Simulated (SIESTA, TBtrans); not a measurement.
# Green-function transport: 5 layers of MgO(001) between Fe (100) leads (relaxed at zero bias, lead layers held), part 3 of 4

Which level of theory is enough for the transmission of 5 layers of MgO(001) between Fe (100) leads (relaxed at zero bias, lead layers held)? The current runs along the third cell vector; the first and last atoms are layers of the leads.

SIESTA 5.4.2 and TBtrans 5.4.2; PBE, numerical atomic orbitals (DZP), PseudoDojo norm-conserving files converted to PSML; other levels are named step by step (the session's first sound run).

So far. Step 2 (Relaxation with the leads held): The path lists 11 of the run's 12 geometries; the energy of the last one is missing from the table. From the first geometry to the last the energy changes by -0.146 eV. Step 3 (The electrode): SIESTA lists orbital radii in bohr. The longest on the lead's atoms, 6.58 bohr, is 3.48 Å, so two such orbitals overlap up to 6.96 Å; the nearest atoms of layers two apart are 10.23 Å apart.

### 4. The junction at zero bias, case PBE, DZP, periodic (continued)

Level of this step: PBE, numerical atomic orbitals (DZP), PseudoDojo norm-conserving files converted to PSML; periodic run of the junction (SIESTA).

Mulliken moment by element, in μB:

```
element  atoms   mean  spread (r.m.s.)  least  largest
     Fe     17   2.45             0.21   2.30     3.02
      O      5   0.02             0.02   0.00     0.04
     Mg      5  -0.02             0.03  -0.07     0.01
```

The atoms farthest from the mean of their element:

```
atom        x, y, z (Å)  Mulliken moment (μB)
 Fe8  1.43, 1.43, 10.65                  3.02
Fe19  1.43, 1.43, 23.84                  3.01
Fe27  1.43, 1.43, 35.19                  2.30
 Fe2   1.43, 1.43, 2.15                  2.31
Fe25  1.43, 1.43, 32.33                  2.32
 Fe1   0.00, 0.00, 0.72                  2.33
Fe26  0.00, 0.00, 33.76                  2.33
 Fe3   0.00, 0.00, 3.58                  2.34
```

This run is periodic; the leads' self-energies come in only at the next step.

### 5. Transmission at zero bias, case PBE, DZP, periodic

This step: PBE, numerical atomic orbitals (DZP), PseudoDojo norm-conserving files converted to PSML; Hamiltonian of the periodic cell between leads' self-energies (TBtrans 5.4.2).

T(E) comes from the Green function of the saved Hamiltonian with both leads attached, energy by energy.

TBT.fdf reads:

```
TS.Voltage 0 eV
TBT.HS DEV.TSHS
%block TBT.k
  18 0 0 0.0
  0 18 0 0.0
  0 0 1 0.0
%endblock TBT.k
%block TBT.Contour.line
  from -1.02 eV to 1.02 eV
  delta 0.04 eV
  method mid-rule
%endblock TBT.Contour.line
TBT.T.Bulk true
TBT.DOS.Gf true
TBT.T.Eig 0
TBT.Elecs.Eta 0.0001 eV
%include DEV.fdf
```

The run is started by

```bash
OMP_NUM_THREADS=1 mpirun -n 4 tbtrans TBT.fdf > periodic.tbt0.out
```

The log of the run:

```text
[set-up: chosen lines alone; mixer, timer, moment and ruler lines and repeats of a warning are left out throughout]
                           *  WELCOME TO TBtrans  *
reinit: Reading from file TBT.fdf
reinit: System Label: DEV
tbt: Number of transport k-points = 164
tbt: Electronic temperature (reference)             =  300.0000 K
tbt: No applied bias
tbt:           >> Electrodes <<
tbt: >> Left
tbt:   Chemical shift                               =    0.000000 eV
tbt:   Electronic temperature                       =  300.000000 K
tbt:   Electrode self-energy imaginary Eta          =  0.1000E-03 eV
tbt: >> Right
tbt:   Chemical shift                               =    0.000000 eV
tbt:   Electronic temperature                       =  300.000000 K
tbt:   Electrode self-energy imaginary Eta          =  0.1000E-03 eV
ts:              >> TBtrans contour <<
 Left principal cell is perfect!
 Right principal cell is perfect!
Region (15): [A]-device
  [ 7 -- 21 ]
  [ 1 -- 6 ]
  [ 22 -- 27 ]
  [ 18 -- 21 ]
Region (4): [TRI] device region
tbt: [memory] sum of electrode and sparse: 10.631 MB
tbt: Estimated file size of DEV.TBT_UP.nc: 13.922 MB
[...]
Currents (ensure entire Fermi function window):
Left -> Right, V [V] / I [A]:  0.00000     V /  0.00000     A
Left -> Right, V [V] / P [W]:  0.00000     V /  0.00000     W
[...]
tbt: Estimated file size of DEV.TBT_DN.nc: 13.922 MB
[...]
Currents (ensure entire Fermi function window):
Left -> Right, V [V] / I [A]:  0.00000     V /  0.00000     A
Left -> Right, V [V] / P [W]:  0.00000     V /  0.00000     W
```

Wall time 9 min (4 MPI ranks of Arm Neoverse V2, shared host); peak memory 0.3 GiB.

Numbers from this step:

| Property | Result |
| --- | --- |
| transmission of spin up | 5.76e-4 |
| transmission of spin down | 2.58e-5 |
| open channels, spin up | 1.868 |
| open channels, spin down | 0.9433 |
| conductance | 4.87e-4 G₀ |
| conductance per area | 4.59e11 S/m² |

Each spin. Table of transmission by energy, zero at the Fermi level:

```
energy (eV)      up     down
     -1.000  3.3e-4   2.9e-6
     -0.920  4.3e-4   1.1e-5
     -0.880  4.6e-4   3.8e-6
     -0.800  5.0e-4   5.8e-6
     -0.720  5.2e-4   5.2e-6
     -0.640  5.3e-4   8.6e-6
     -0.600  5.3e-4   1.2e-5
     -0.520  5.3e-4   6.4e-6
     -0.440  5.4e-4   3.2e-6
     -0.360  5.4e-4   1.2e-5
     -0.320  5.4e-4   2.9e-6
     -0.240  5.5e-4   3.5e-6
     -0.160  5.6e-4   3.0e-6
     -0.120  5.6e-4   2.5e-6
     -0.040  5.7e-4   2.8e-6
      0.000  5.8e-4   2.6e-5
      0.040  5.8e-4  0.00207
      0.120  5.9e-4  0.00135
      0.160  6.0e-4   1.7e-6
      0.240  6.1e-4   1.7e-6
      0.320  6.3e-4   2.1e-6
      0.360  6.4e-4   2.4e-6
      0.440  6.6e-4   4.2e-6
      0.520  6.8e-4   6.8e-6
      0.600  7.1e-4   1.0e-5
      0.640  7.3e-4   1.3e-5
      0.720  7.6e-4   6.9e-5
      0.800  7.9e-4   7.4e-5
      0.880  8.4e-4   9.1e-5
      0.920  8.6e-4   1.4e-4
      1.000  9.1e-4   1.9e-4
```

At the mean Fermi level; k in fractions of b1, b2. Transmission by k, spin up, the first 40 of 164 rows:

```
      k1       k2    weight         t
 -0.4444        0  0.006173   1.06e-7
 -0.3889        0  0.006173   2.82e-6
 -0.3333        0  0.006173   1.75e-7
 -0.2778        0  0.006173   5.52e-6
 -0.2222        0  0.006173   2.61e-6
 -0.1667        0  0.006173   4.36e-4
 -0.1111        0  0.006173  0.004427
-0.05556        0  0.006173   0.01699
       0        0  0.003086   0.02672
     0.5        0  0.003086  7.58e-13
 -0.4444  0.05556  0.006173   8.18e-8
 -0.3889  0.05556  0.006173   1.33e-6
 -0.3333  0.05556  0.006173   1.30e-7
 -0.2778  0.05556  0.006173   2.34e-6
 -0.2222  0.05556  0.006173   3.70e-6
 -0.1667  0.05556  0.006173   2.95e-4
 -0.1111  0.05556  0.006173  0.002838
-0.05556  0.05556  0.006173   0.01077
       0  0.05556  0.006173   0.01699
 0.05556  0.05556  0.006173   0.01077
  0.1111  0.05556  0.006173  0.002838
  0.1667  0.05556  0.006173   2.95e-4
  0.2222  0.05556  0.006173   3.70e-6
  0.2778  0.05556  0.006173   2.34e-6
  0.3333  0.05556  0.006173   1.30e-7
  0.3889  0.05556  0.006173   1.33e-6
  0.4444  0.05556  0.006173   8.18e-8
     0.5  0.05556  0.006173  6.79e-11
 -0.4444   0.1111  0.006173  1.16e-10
 -0.3889   0.1111  0.006173   2.39e-8
 -0.3333   0.1111  0.006173   1.35e-8
 -0.2778   0.1111  0.006173   2.86e-9
 -0.2222   0.1111  0.006173   6.03e-6
 -0.1667   0.1111  0.006173   1.04e-4
 -0.1111   0.1111  0.006173   7.69e-4
-0.05556   0.1111  0.006173  0.002838
       0   0.1111  0.006173  0.004427
 0.05556   0.1111  0.006173  0.002838
  0.1111   0.1111  0.006173   7.69e-4
  0.1667   0.1111  0.006173   1.04e-4
```

Mulliken DOS an atom, spin up over height of the atomic layer and energy from the Fermi level.

Ten even steps from '0' (0.00 states/eV) to '9' (1.42 states/eV), each cell a mean:
```
1000000001
1100000111
1100000011
1100000111
1100000111
1100000011
1000000011
1000000001
1000000001
1000000011
1000000012
2100000013
3100000124
4100000135
5100000147
5100000156
5100000255
6200000266
6200000376
7200000376
8200000387
9400000388
```
Columns: height of the atomic layer (Å) from 9.31 to 26.6 (not evenly spaced); rows upwards: energy from the Fermi level (eV) from -1 to 1.

At the mean Fermi level; k in fractions of b1, b2. Transmission by k, spin down, the first 40 of 164 rows:

```
      k1       k2    weight         t
 -0.4444        0  0.006173   1.91e-6
 -0.3889        0  0.006173   1.69e-7
 -0.3333        0  0.006173   1.71e-9
 -0.2778        0  0.006173   4.18e-9
 -0.2222        0  0.006173  7.63e-11
 -0.1667        0  0.006173  7.16e-10
 -0.1111        0  0.006173   4.57e-8
-0.05556        0  0.006173   1.08e-7
       0        0  0.003086   4.32e-7
     0.5        0  0.003086   6.57e-6
 -0.4444  0.05556  0.006173   2.19e-6
 -0.3889  0.05556  0.006173   2.55e-6
 -0.3333  0.05556  0.006173   7.13e-4
 -0.2778  0.05556  0.006173   1.79e-4
 -0.2222  0.05556  0.006173   7.79e-6
 -0.1667  0.05556  0.006173   1.29e-6
 -0.1111  0.05556  0.006173   2.78e-7
-0.05556  0.05556  0.006173   1.28e-6
       0  0.05556  0.006173   1.08e-7
 0.05556  0.05556  0.006173   1.28e-6
  0.1111  0.05556  0.006173   2.78e-7
  0.1667  0.05556  0.006173   1.29e-6
  0.2222  0.05556  0.006173   7.79e-6
  0.2778  0.05556  0.006173   1.79e-4
  0.3333  0.05556  0.006173   7.13e-4
  0.3889  0.05556  0.006173   2.55e-6
  0.4444  0.05556  0.006173   2.19e-6
     0.5  0.05556  0.006173   8.42e-6
 -0.4444   0.1111  0.006173   2.28e-7
 -0.3889   0.1111  0.006173   2.68e-5
 -0.3333   0.1111  0.006173   8.39e-5
 -0.2778   0.1111  0.006173   4.70e-6
 -0.2222   0.1111  0.006173   1.61e-7
 -0.1667   0.1111  0.006173   2.62e-9
 -0.1111   0.1111  0.006173   3.21e-7
-0.05556   0.1111  0.006173   2.78e-7
       0   0.1111  0.006173   4.57e-8
 0.05556   0.1111  0.006173   2.78e-7
  0.1111   0.1111  0.006173   3.21e-7
  0.1667   0.1111  0.006173   2.62e-9
```

Mulliken DOS an atom, spin down over height of the atomic layer and energy from the Fermi level.

log10 of the mean of each cell in states/eV. Values, 12 rows by 10 columns:
```
-0.6 -0.5 -2.2 -2.8 -4.1 -2.8 -2.2 -0.5 -0.6 -0.4
-0.9 -0.5 -2.4 -3.0 -4.4 -3.0 -2.4 -0.5 -0.9 -0.5
-1.2 -0.5 -2.4 -3.3 -4.8 -3.2 -2.2 -0.5 -1.2 -0.5
-0.3  0.3 -2.4 -3.5 -3.9 -3.5 -2.3 -0.5 -1.3 -0.6
-1.0 -0.3 -2.2 -3.4 -4.8 -3.6 -2.4 -0.4 -1.1 -0.6
-0.4  0.2 -1.6 -2.9 -3.7 -2.9 -1.5  0.2 -0.5 -0.5
-0.5 -0.3 -2.1 -3.6 -4.2 -3.7 -2.2 -0.3 -0.4 -0.4
-0.3 -0.3 -2.0 -3.3 -4.1 -3.3 -2.0 -0.3 -0.3 -0.2
-0.1 -0.2 -1.8 -3.1 -4.0 -3.1 -1.8 -0.2 -0.1 -0.1
-0.1 -0.1 -1.6 -3.0 -3.7 -3.0 -1.6 -0.1  0.0  0.0
-0.1 -0.2 -1.7 -3.2 -3.8 -3.1 -1.6 -0.1  0.0  0.1
 0.0 -0.2 -1.8 -3.5 -3.8 -3.4 -1.8 -0.2  0.0  0.0
```
Columns: height of the atomic layer (Å) from 9.31 to 26.6 (not evenly spaced); rows upwards: energy from the Fermi level (eV) from -1 to 1.

Each spin. Open channels of the lead against energy, zero at the Fermi level:

```
energy (eV)     up   down
     -1.000   2.57   2.35
     -0.960   2.84   2.29
     -0.880   2.70   2.24
     -0.840   2.55   2.24
     -0.800   2.58   2.30
     -0.720   2.35   2.31
     -0.680   2.32   2.59
     -0.640   2.32   2.61
     -0.560   2.40   2.58
     -0.520   2.27   2.54
     -0.440   2.23   2.45
     -0.400   2.25   2.30
     -0.360   2.21   2.21
     -0.280   2.19   1.90
     -0.240   2.20   1.82
     -0.200   2.18   1.72
     -0.120   2.11   1.51
     -0.080   2.03   1.19
     -0.040   1.93   1.04
      0.000   1.87  0.943
      0.040   1.73  0.893
      0.080   1.54  0.857
      0.120   1.38  0.845
      0.200   1.13  0.832
      0.240   1.09  0.771
      0.280  0.972  0.746
      0.360  0.978  0.697
      0.400   1.00  0.709
      0.440   1.00  0.759
      0.520   1.07  0.802
      0.560   1.10  0.863
      0.640   1.10  0.814
      0.680   1.10  0.888
      0.720   1.10   1.01
      0.800   1.11   1.07
      0.840   1.13   1.13
      0.880   1.13   1.16
      0.960   1.16   1.36
      1.000   1.16   1.56
```

Each spin; device region. Density of states against energy, zero at the Fermi level; read off at these points; values in states/eV:

```
energy (eV)     up   down
     -1.000   5.50   4.15
     -0.920   4.72   4.90
     -0.880   4.39   4.36
     -0.800   4.02   4.41
     -0.720   3.74   4.97
     -0.680   4.13   5.04
     -0.640   3.54   4.59
     -0.600   3.43   4.36
     -0.520   3.07   3.93
     -0.440   2.99   3.43
     -0.360   2.98   4.47
     -0.320   3.30   2.78
     -0.240   2.31   2.46
     -0.160   2.03   2.60
     -0.120   1.83   2.54
     -0.040   1.44   1.67
      0.000   1.29   1.89
      0.040   1.09   5.56
      0.120  0.831   7.63
      0.160  0.770   1.52
      0.240  0.763   1.21
      0.320  0.766  0.943
      0.360  0.828  0.979
      0.440  0.794  0.960
      0.520  0.849   1.28
      0.600  0.896  0.927
      0.640  0.905  0.935
      0.720  0.929   1.11
      0.800  0.879   1.24
      0.880  0.939   1.44
      0.920  0.885   1.46
      1.000  0.801   2.00
```

The conductance is 4.9e-4 G0. That is a thermal mean; T at the Fermi level itself gives 3.0e-4 G0, and T(E) is not smooth near it. One point of the energy grid, at +0.04 eV, carries about 55 % of the thermally weighted sum, so the grid doesn't resolve T(E) there and the value is uncertain. By hand: With G0 = 2e²/h = 77.48 µS, G = 4.9e-4 × 77.48 µS = 0.0377 µS, a resistance of 26.5 MΩ a cell. Per area that is a resistance of 2.18 Ω µm². The largest transmission for spin up lies at normal incidence, 0.027. The largest transmission for spin down lies at k = (-0.33, 0.06), 7.1e-4.

### 6. The junction at zero bias, case basis SZP

This step: PBE, numerical atomic orbitals (SZP), PseudoDojo norm-conserving files converted to PSML; periodic run of the junction (SIESTA 5.4.2).

Changed here: basis SZP. A smaller basis is cheaper as a rule and a larger one more complete; the conductance shows what that is worth. The electrode was run again at this level first.

DEV.fdf reads:

```
SystemLabel DEV
NumberOfAtoms 27
NumberOfSpecies 3
%block ChemicalSpeciesLabel
  1 26 Fe
  2 8 O
  3 12 Mg
%endblock ChemicalSpeciesLabel
LatticeConstant 1.0 Ang
%block LatticeVectors
  2.866000 0.000000 0.000000
  0.000000 2.866000 0.000000
  0.000000 0.000000 35.908000
%endblock LatticeVectors
AtomicCoordinatesFormat Ang
%block AtomicCoordinatesAndAtomicSpecies
  0.000000 0.000000 0.716500 1
  1.433000 1.433000 2.149500 1
  0.000000 0.000000 3.582500 1
  1.433000 1.433000 5.015500 1
  0.000000 0.000000 6.448500 1
  1.433000 1.433000 7.881500 1
  -0.000000 0.000000 9.307019 1
  1.433000 1.433000 10.649820 1
  1.433000 1.433000 12.896221 2
  0.000000 0.000000 12.871091 3
  0.000000 -0.000000 15.060245 2
  1.433000 1.433000 15.069368 3
  1.433000 1.433000 17.240341 2
  -0.000000 -0.000000 17.256983 3
  0.000000 0.000000 19.418085 2
  1.433000 1.433000 19.418350 3
  1.433000 1.433000 21.590397 2
  -0.000000 0.000000 21.655456 3
  1.433000 1.433000 23.839411 1
  0.000000 0.000000 25.176895 1
  1.433000 1.433000 26.612822 1
  0.000000 0.000000 28.026500 1
  1.433000 1.433000 29.459500 1
  0.000000 0.000000 30.892500 1
  1.433000 1.433000 32.325500 1
  0.000000 0.000000 33.758500 1
  1.433000 1.433000 35.191500 1
%endblock AtomicCoordinatesAndAtomicSpecies
%block DM.InitSpin
  1 2.60
  2 2.60
  3 2.60
  4 2.60
  5 2.60
  6 2.60
  7 2.60
  8 2.60
  19 2.60
  20 2.60
  21 2.60
  22 2.60
  23 2.60
  24 2.60
  25 2.60
  26 2.60
  27 2.60
%endblock DM.InitSpin
XC.Functional GGA
XC.Authors PBE
PAO.BasisSize SZP
PAO.EnergyShift 0.01 Ry
PAO.SplitNorm 0.15
Mesh.Cutoff 300 Ry
ElectronicTemperature 300 K
Spin polarized
MaxSCFIterations 200
SCF.MustConverge true
SCF.DM.Tolerance 0.0001
SCF.H.Tolerance 0.001 eV
SCF.Mixer.Method Pulay
SCF.Mixer.Weight 0.05
SCF.Mixer.History 10
WriteMullikenPop 1
%block kgrid.MonkhorstPack
  10 0 0 0.0
  0 10 0 0.0
  0 0 2 0.0
%endblock kgrid.MonkhorstPack
%block TS.Elecs
  Left
  Right
%endblock TS.Elecs
%block TS.Elec.Left
  HS ELEC.TSHS
  DM-init bulk
  chemical-potential Left
  semi-inf-direction -A3
  electrode-position 1
  bulk true
  Eta 0.0001 eV
  Out-of-core false
  tbt.Out-of-core false
%endblock TS.Elec.Left
%block TS.Elec.Right
  HS ELEC.TSHS
  DM-init bulk
  chemical-potential Right
  semi-inf-direction +A3
  electrode-position end -1
  bulk true
  Eta 0.0001 eV
  Out-of-core false
  tbt.Out-of-core false
%endblock TS.Elec.Right
%block TS.ChemPots
  Left
  Right
%endblock TS.ChemPots
%block TS.ChemPot.Left
  mu V/2
  contour.eq
    begin
      C-Left
      T-Left
    end
%endblock TS.ChemPot.Left
%block TS.Contour.C-Left
  part circle
  from -110.0 eV + V/2 to -10 kT + V/2
  points 40
  method g-legendre
%endblock TS.Contour.C-Left
%block TS.Contour.T-Left
  part tail
  from prev to inf
  points 10
  method g-fermi
%endblock TS.Contour.T-Left
%block TS.ChemPot.Right
  mu -V/2
  contour.eq
    begin
      C-Right
      T-Right
    end
%endblock TS.ChemPot.Right
%block TS.Contour.C-Right
  part circle
  from -110.0 eV - V/2 to -10 kT - V/2
  points 40
  method g-legendre
%endblock TS.Contour.C-Right
%block TS.Contour.T-Right
  part tail
  from prev to inf
  points 10
  method g-fermi
%endblock TS.Contour.T-Right
TS.Elecs.Neglect.Principal true
TS.Contours.Eq.Pole 2.5 eV
%block TS.Contours.nEq
  neq
%endblock TS.Contours.nEq
%block TS.Contour.nEq.neq
  part line
  from -|V|/2 - 5 kT to |V|/2 + 5 kT
  delta 0.02 eV
  method mid-rule
%endblock TS.Contour.nEq.neq
Diag.ParallelOverK true
SaveElectrostaticPotential true
DM.UseSaveDM true
SolutionMethod diagon
TS.HS.Save true
```

The run is started by

```bash
OMP_NUM_THREADS=1 mpirun -n 4 siesta DEV.fdf > szp.scf0.out
```

The log of the run:

```text
[...]
initatomlists: Number of atoms, orbitals, and projectors:     27   306   411
siesta: k-grid: Number of k-points = 116
Attempting to read DM from file... Failed...
InitMesh: MESH = 30 x 30 x 384 = 345600
[...]
iscf     Eharris(eV)        E_KS(eV)     FreeEng(eV)     dDmax    Ef(eV) dHmax(eV)
[...]
scf:   50   -68290.285511   -68290.285504   -68290.326335  0.000142 -3.786580  0.002139
   scf:   51   -68290.285503   -68290.285504   -68290.326335  0.000028 -3.786612  0.002029
   scf:   52   -68290.285502   -68290.285503   -68290.326335  0.000023 -3.786626  0.001190
   scf:   53   -68290.285499   -68290.285501   -68290.326335  0.000025 -3.786672  0.000742
[...]
SCF Convergence by DM+H criterion
max |DM_out - DM_in|         :     0.0000252202
max |H_out - H_in|      (eV) :     0.0007419879
SCF cycle converged after 53 iterations
siesta:         Total =  -68290.285501
siesta:         Fermi =      -3.786672
Job completed
```

Wall time 6.6 min (4 MPI ranks); peak memory 1 GiB.

Numbers from this step:

```yaml
free_energy: -68290.3263 eV
fermi_energy: -3.787 eV
orbitals: 306
```

Mulliken moment by element, in μB:

```
element  atoms   mean  spread (r.m.s.)  least  largest
     Fe     17   2.37             0.29   2.16     3.12
      O      5   0.02             0.02   0.00     0.04
     Mg      5  -0.03             0.04  -0.08     0.01
```

The atoms farthest from the mean of their element:

```
atom        x, y, z (Å)  Mulliken moment (μB)
 Fe8  1.43, 1.43, 10.65                  3.12
Fe19  1.43, 1.43, 23.84                  3.11
Fe27  1.43, 1.43, 35.19                  2.16
Fe26  0.00, 0.00, 33.76                  2.19
 Fe1   0.00, 0.00, 0.72                  2.19
Fe25  1.43, 1.43, 32.33                  2.20
 Fe2   1.43, 1.43, 2.15                  2.20
 Fe4   1.43, 1.43, 5.02                  2.22
```

The largest force on an atom between the electrode layers is 0.48 eV/Å.

(Part 3 of 4 ends here.)

[Logs are printed without paths, hosts, clocks, repeated set-up lines and the standing remarks that a program may print on its own settings, such as how far it seeks lower states.]

[Hosts, paths, dates, database ids (printed as entryN), source tags and the programs' standing remarks are cut or masked in the printed files.]

[The hand estimate by Mott's formula is printed only where it lies within 25 % of the full integral.]
